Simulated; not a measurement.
# From contact to tunnelling in a linear Pb chain

Aim: how does the conductance of a linear Pb chain fall as one bond is opened?

Method: DFT LDA, plane waves, PAW; relaxation of a chain's period, in the first sound run; inputs show where later runs differ.

Report form: the programs' logs are mostly left out.

**1. Starting point**

The cell holds 1 atom: 1 Pb. Its edges and angles: a = 7.500 Å, b = 7.500 Å, c = 2.716 Å, α = 90.0°, β = 90.0°, γ = 90.0°. Vacuum lies along a and b. The structure's axis is c.

Structure file:

```cif
data_structure
_symmetry_space_group_name_H-M 'P 1'
_symmetry_Int_Tables_number 1
_cell_length_a 7.5000
_cell_length_b 7.5000
_cell_length_c 2.7156
_cell_angle_alpha 90.000
_cell_angle_beta 90.000
_cell_angle_gamma 90.000
_cell_volume 152.75
loop_
_atom_site_label
_atom_site_type_symbol
_atom_site_fract_x
_atom_site_fract_y
_atom_site_fract_z
_atom_site_occupancy
Pb1 Pb 0.50000 0.50000 0.00000 1
```

**2. The relaxed wire**

Band widths follow the bond lengths, so the chain is relaxed first. The atoms and the third cell vector are free; the box across stays fixed as vacuum. Moments are seeded so that a magnetic state can form if it lies lower. A Fermi-Dirac smearing is set since the result may be a metal. The pressure printed is a third of the stress's trace over the whole box, vacuum included; only the stress along the axis is relaxed.

input.yaml

```yaml
crystal:
  lattice:
    - [7.5, 0.0, 0.0]
    - [0.0, 7.5, 0.0]
    - [0.0, 0.0, 2.7156]
  atoms:
    - { symbol: Pb, position: [0.5, 0.5, 0.0], spin: 0.5 }
magnetization:
  spin_polarized: true
kpoints:
  mp_grid: { grid: [1, 1, 30] }
scf:
  occupations: { method: fermi_dirac, width: 0.05 }
hamiltonian:
  xc: lda
relax:
  cell: { fix: [a, b, alpha, beta, gamma] }
  max_steps: 60
```

Run with:

```sh
$ dft run input.yaml --threads 4 --pin off --max-ram 8192MiB --backend cpu --events-out ev --progress --plain --runs-dir out
```

Elapsed: 5.2 s, on 4 threads of Arm Neoverse V1, shared host; peak memory 0.38 GiB.

The steps of the relaxation:

```
step  energy less that of the first step (eV)  largest force component (eV/Å)  pressure (GPa)  volume (Å³)
   1                                   0.0000                          0.0000            0.79       152.75
   2                                  -0.0218                          0.0000            0.13       157.59
   3                                  -0.0221                          0.0000            0.16       157.22
   4                                  -0.0221                          0.0000            0.19       156.98
  5*                                  -0.0222                          0.0000            0.19       156.98
```

Relaxation steps marked * repeat the geometry before them on a plane-wave basis chosen anew for their cell, so energy and pressure can jump there.

```
cell as run  before  after  change
      c (Å)   2.716  2.791  +2.8 %
```

Final coordinates:

```
Pb
1.0
     7.50000    0.00000    0.00000
     0.00000    7.50000    0.00000
     0.00000    0.00000    2.79078
Pb
1
Direct
  0.50000 0.50000 0.00000
```

This step gave:

```yaml
energy_at_zero_smearing: -11600.7058 eV
cell_length_along_the_wire: 2.791 Å
```

The cell's length comes to 2.791 Å with no moment.

**3. The wire at its relaxed period**

This step: DFT LDA, plane waves, PAW; channels and complex bands of a perfect chain.

At the relaxed period the Bloch states of the perfect chain are found at each energy: those that move forward count the open channels, and those that decay describe how a disturbance dies away inside the wire itself. An energy step of 0.035 eV is under the 0.039 eV that the program asks for its thermal average at 300 K.

input.yaml

```yaml
crystal:
  lattice:
    - [7.5, 0.0, 0.0]
    - [0.0, 7.5, 0.0]
    - [0.0, 0.0, 2.790779254]
  atoms:
    - { symbol: Pb, position: [0.5, 0.5, 0.0] }
kpoints:
  mp_grid: { grid: [1, 1, 29] }
scf:
  occupations: { method: fermi_dirac, width: 0.05 }
hamiltonian:
  xc: lda
output:
  transmission:
    e_range: [-2, 2]
    de: 0.035
    kmesh: [1, 1]
    reduced_basis: true
    leads: [[0, 0]]
```

Wall time 8.7 s (4 threads); peak memory 0.48 GiB; 31 s of CPU time.

Numbers from this step:

```
energy at zero smearing                                  : -11600.7023 eV
channels at the energy nearest the Fermi level, one spin : 3
conductance of the lead as this run defines it           : 3.000 G₀
band gap                                                 : 0 eV
```

Table of open channels of the lead, one spin by energy, zero at the Fermi level:

energy (eV), open channels of the lead, one spin and a bar from the least value:
```
    -2.00       1.00 
    -1.90       1.00 
    -1.79       1.00 
    -1.69       1.00 
    -1.58       1.00 
    -1.48       1.00 
    -1.37       1.00 
    -1.23       1.00 
    -1.12       1.00 
    -1.02       1.00 
    -0.92       1.00 
    -0.81       1.00 
    -0.70       3.00 ##############################
    -0.60       3.00 ##############################
    -0.49       3.00 ##############################
    -0.39       3.00 ##############################
    -0.28       3.00 ##############################
    -0.18       3.00 ##############################
    -0.07       3.00 ##############################
    -0.01       3.00 ##############################
     0.07       3.00 ##############################
     0.17       3.00 ##############################
     0.28       3.00 ##############################
     0.38       3.00 ##############################
     0.48       3.00 ##############################
     0.59       3.00 ##############################
     0.69       3.00 ##############################
     0.80       3.00 ##############################
     0.91       3.00 ##############################
     1.01       3.00 ##############################
     1.11       3.00 ##############################
     1.22       3.00 ##############################
     1.36       3.00 ##############################
     1.47       3.00 ##############################
     1.57       3.00 ##############################
     1.68       3.00 ##############################
     1.78       3.00 ##############################
     1.89       3.00 ##############################
     1.99       3.00 ##############################
```

The slowest values at each energy, most degenerate partners merged, listed up to 1.5 1/Å. Table of Im kz of the slowest decaying states by energy, zero at the Fermi level:

```
energy (eV)  decay 1 (Å⁻¹)  decay 2 (Å⁻¹)  decay 3 (Å⁻¹)  decay 4 (Å⁻¹)
     -2.000          0.486           1.16           1.32           1.37
     -1.790          0.444           1.14           1.30           1.35
     -1.615          0.405           1.12           1.28           1.34
     -1.405          0.352           1.09           1.26           1.32
     -1.195          0.287           1.06           1.23           1.30
     -0.985          0.201           1.04           1.21           1.29
     -0.810         0.0695           1.01           1.19           1.27
     -0.600          0.983           1.17           1.26           1.35
     -0.390          0.953           1.14           1.24           1.33
     -0.215          0.928           1.12           1.23           1.31
     -0.005          0.896           1.10           1.21           1.29
      0.205          0.864           1.07           1.19           1.26
      0.415          0.830           1.04           1.17           1.24
      0.590          0.800           1.02           1.15           1.22
      0.800          0.763          0.991           1.13           1.19
      1.010          0.725          0.962           1.11           1.17
      1.185          0.691          0.937           1.10           1.15
      1.395          0.648          0.906           1.08           1.12
      1.605          0.602          0.874           1.06           1.09
      1.815          0.553          0.841           1.03           1.07
```

By hand: the program gives 4.1323 × 10^14 S/m² over the cell's cross-section of 56.25 Å² = 5.625 × 10^-19 m², so one cell conducts 2.324 × 10^-4 S. Divided by G0 = 2e²/h = 7.748 × 10^-5 S this is 3.00 G0, a resistance of 4.30 kΩ.

At the computed energy nearest the Fermi level there are 3 channels a spin, and the thermal average gives 3.00 G₀.

**4. Transmission, stretch of the bond -0.2 Å**

This step: DFT LDA, plane waves, PAW; transmission of a junction in a chain.

System of this step: linear Pb chain. The cell holds 12 atoms: 12 Pb. Its edges and angles: a = 7.500 Å, b = 7.500 Å, c = 33.289 Å, α = 90.0°, β = 90.0°, γ = 90.0°. Vacuum lies along a and b. The structure's axis is c.

The cell is now read as a scatterer between two semi-infinite leads, named by two sites one period apart. The scattering states in its self-consistent potential are matched to the leads' states at each energy. One point across is taken, as for a wire in vacuum.

input.yaml

```yaml
crystal:
  lattice:
    - [7.5, 0.0, 0.0]
    - [0.0, 7.5, 0.0]
    - [0.0, 0.0, 33.289351048]
  atoms:
    - { symbol: Pb, position: [0.5, 0.5, 0.0] }
    - { symbol: Pb, position: [0.5, 0.5, 0.083833994] }
    - { symbol: Pb, position: [0.5, 0.5, 0.167667988] }
    - { symbol: Pb, position: [0.5, 0.5, 0.251501982] }
    - { symbol: Pb, position: [0.5, 0.5, 0.335335976] }
    - { symbol: Pb, position: [0.5, 0.5, 0.41916997] }
    - { symbol: Pb, position: [0.5, 0.5, 0.496996036] }
    - { symbol: Pb, position: [0.5, 0.5, 0.58083003] }
    - { symbol: Pb, position: [0.5, 0.5, 0.664664024] }
    - { symbol: Pb, position: [0.5, 0.5, 0.748498018] }
    - { symbol: Pb, position: [0.5, 0.5, 0.832332012] }
    - { symbol: Pb, position: [0.5, 0.5, 0.916166006] }
kpoints:
  mp_grid: { grid: [1, 1, 4] }
scf:
  occupations: { method: fermi_dirac, width: 0.05 }
hamiltonian:
  xc: lda
output:
  transmission:
    e_range: [-2, 2]
    de: 0.035
    kmesh: [1, 1]
    reduced_basis: true
    leads: [[11, 0]]
  dos: { projected: true, e_range: [-4, 3] }
  write_potential: true
  write_density: true
  volumetric_format: npy
```

It took 37 s on 4 threads; peak memory 2.9 GiB.

This step gave:

```yaml
energy_at_zero_smearing: -139208.2923 eV
transmission_at_the_energy_nearest_the_fermi_level_one_spin: 2.948
step_of_the_lead_s_hamiltonian: 10.7 meV
conductance_of_the_junction: 2.948 G₀
```

The transmission, one spin by energy, zero at the Fermi level:

energy (eV), transmission, one spin and a bar from the least value:
```
   -2.000       0.99 
   -1.790       0.99 
   -1.615       0.99 
   -1.405       0.99 
   -1.195       0.99 
   -0.985       0.99 
   -0.810       2.00 ###############
   -0.600       2.83 ############################
   -0.390       2.92 ##############################
   -0.215       2.94 ##############################
   -0.005       2.95 ##############################
    0.030       2.95 ##############################
    0.205       2.94 ##############################
    0.415       2.93 ##############################
    0.590       2.92 ##############################
    0.800       2.90 #############################
    1.010       2.90 #############################
    1.185       2.89 #############################
    1.395       2.89 #############################
    1.605       2.89 #############################
    1.815       2.88 #############################
```

The open channels of the lead, one spin by energy, zero at the Fermi level:

```
energy (eV)  open channels of the lead, one spin
      -2.00                                    1
      -1.90                                    1
      -1.79                                    1
      -1.69                                    1
      -1.58                                    1
      -1.48                                    1
      -1.37                                    1
      -1.23                                    1
      -1.12                                    1
      -1.02                                    1
      -0.92                                    1
      -0.81                                    3
      -0.70                                    3
      -0.60                                    3
      -0.49                                    3
      -0.39                                    3
      -0.28                                    3
      -0.18                                    3
      -0.07                                    3
      -0.01                                    3
       0.07                                    3
       0.17                                    3
       0.28                                    3
       0.38                                    3
       0.48                                    3
       0.59                                    3
       0.69                                    3
       0.80                                    3
       0.91                                    3
       1.01                                    3
       1.11                                    3
       1.22                                    3
       1.36                                    3
       1.47                                    3
       1.57                                    3
       1.68                                    3
       1.78                                    3
       1.89                                    3
       1.99                                    3
```

Projected DOS an atom over height of the atomic layer and energy from the Fermi level. Layers: Pb Pb Pb Pb Pb Pb Pb Pb Pb Pb Pb Pb (hydrogen named only where alone); broadened by a Gaussian of 0.15 eV, since few k-points sample the long cell.

Ten even steps from '_' (0.00 states/eV) to '@' (2.19 states/eV), each cell a mean:
```
--==::----::::----::==--
------------------------
----==::==::::==::==----
==--==--==----==--==--==
======--==----==--======
========++----++========
++++==++++====++++==++++
**++**##++++++++##**++**
@@@@@@%%##%%%%##%%@@@@@@
####****##@@@@##****####
......::::----::::......
________________________
________________________
....________________....
________________________
........................
________..____..________
________________________
________________________
________________________
________________________
________________________
```
Columns: height of the atomic layer (Å) from 0 to 30.5; rows upwards: energy from the Fermi level (eV) from -3.98 to 1.47.

By hand: the program gives 4.0603 × 10^14 S/m² over the cell's cross-section of 56.25 Å² = 5.625 × 10^-19 m², so one cell conducts 2.284 × 10^-4 S. Divided by G0 = 2e²/h = 7.748 × 10^-5 S this is 2.95 G0, a resistance of 4.38 kΩ.

The conductance is 2.95 G₀, with 3 channels a spin open in the lead. The lead's Hamiltonian steps by 10.7 meV, which the program lets pass, though it counts in the error estimate.

**5. Transmission, stretch of the bond 0.3 Å**

The bond is now opened by 0.3 Å, the other bonds kept.

The cell differs from the one that the last finished run ended in (c 33.289 → 33.789 Å).

input.yaml, the sections that differ from step 4:

```yaml
crystal:
  lattice:
    - [7.5, 0.0, 0.0]
    - [0.0, 7.5, 0.0]
    - [0.0, 0.0, 33.789351048]
  atoms:
    - { symbol: Pb, position: [0.5, 0.5, 0.0] }
    - { symbol: Pb, position: [0.5, 0.5, 0.082593455] }
    - { symbol: Pb, position: [0.5, 0.5, 0.165186911] }
    - { symbol: Pb, position: [0.5, 0.5, 0.247780366] }
    - { symbol: Pb, position: [0.5, 0.5, 0.330373821] }
    - { symbol: Pb, position: [0.5, 0.5, 0.412967276] }
    - { symbol: Pb, position: [0.5, 0.5, 0.504439268] }
    - { symbol: Pb, position: [0.5, 0.5, 0.587032724] }
    - { symbol: Pb, position: [0.5, 0.5, 0.669626179] }
    - { symbol: Pb, position: [0.5, 0.5, 0.752219634] }
    - { symbol: Pb, position: [0.5, 0.5, 0.834813089] }
    - { symbol: Pb, position: [0.5, 0.5, 0.917406545] }
# kpoints, scf, hamiltonian, output: as in step 4
```

Wall time 38 s (4 threads); peak memory 3 GiB; 2.3 min of CPU time.

Numbers from this step:

| Quantity | Value |
| --- | --- |
| energy at zero smearing | -139208.3506 eV |
| transmission at the energy nearest the Fermi level, one spin | 2.868 |
| step of the lead's Hamiltonian | 8.4 meV |
| conductance of the junction | 2.867 G₀ |

Transmission, one spin against energy, zero at the Fermi level:

energy (eV), transmission, one spin and a bar from the least value:
```
   -2.000       0.95 
   -1.790       0.96 
   -1.615       0.96 
   -1.405       0.96 
   -1.195       0.97 
   -0.985       0.97 
   -0.810       1.29 #####
   -0.600       2.50 ########################
   -0.390       2.78 #############################
   -0.215       2.85 ##############################
   -0.040       2.87 ##############################
   -0.005       2.87 ##############################
    0.205       2.85 ##############################
    0.415       2.82 #############################
    0.590       2.79 #############################
    0.800       2.77 ############################
    1.010       2.75 ############################
    1.185       2.74 ############################
    1.395       2.74 ############################
    1.605       2.73 ############################
    1.815       2.73 ############################
```

Projected DOS an atom over height of the atomic layer and energy from the Fermi level. Layers: Pb Pb Pb Pb Pb Pb Pb Pb Pb Pb Pb Pb (hydrogen named only where alone); broadened by a Gaussian of 0.15 eV, since few k-points sample the long cell.

Ten even steps from '_' (0.00 states/eV) to '@' (2.39 states/eV), each cell a mean:
```
..==::::----::::==..----
::------====------::----
--::==::====::==::------
==--==::====::==--==----
==--==--++++--==--======
--==----++++----==--====
==++==++****++==++======
**++++########++++******
%%%%@@@@%%%%@@@@%%%%@@@@
******++----++**********
......________..........
________________________
________________________
________....____________
....____________........
........................
________________________
________________________
________________________
________________________
________________________
________________________
```
Columns: height of the atomic layer (Å) from 2.79 to 33.8 (not evenly spaced); rows upwards: energy from the Fermi level (eV) from -3.98 to 1.47.

The conductance is 2.87 G₀, with 3 channels a spin open in the lead. The conductance is 0.97 times that of the last run that gave one. The lead's Hamiltonian steps by 8.4 meV, which the program lets pass, though it counts in the error estimate.

(Part 1 of 3 ends here.)

[Logs are printed without paths, hosts, clocks, repeated set-up lines and the standing remarks that a program may print on its own settings, such as how far it seeks lower states.]

[Hosts, paths, dates, database ids (printed as entryN), source tags and the programs' standing remarks are cut or masked in the printed files.]
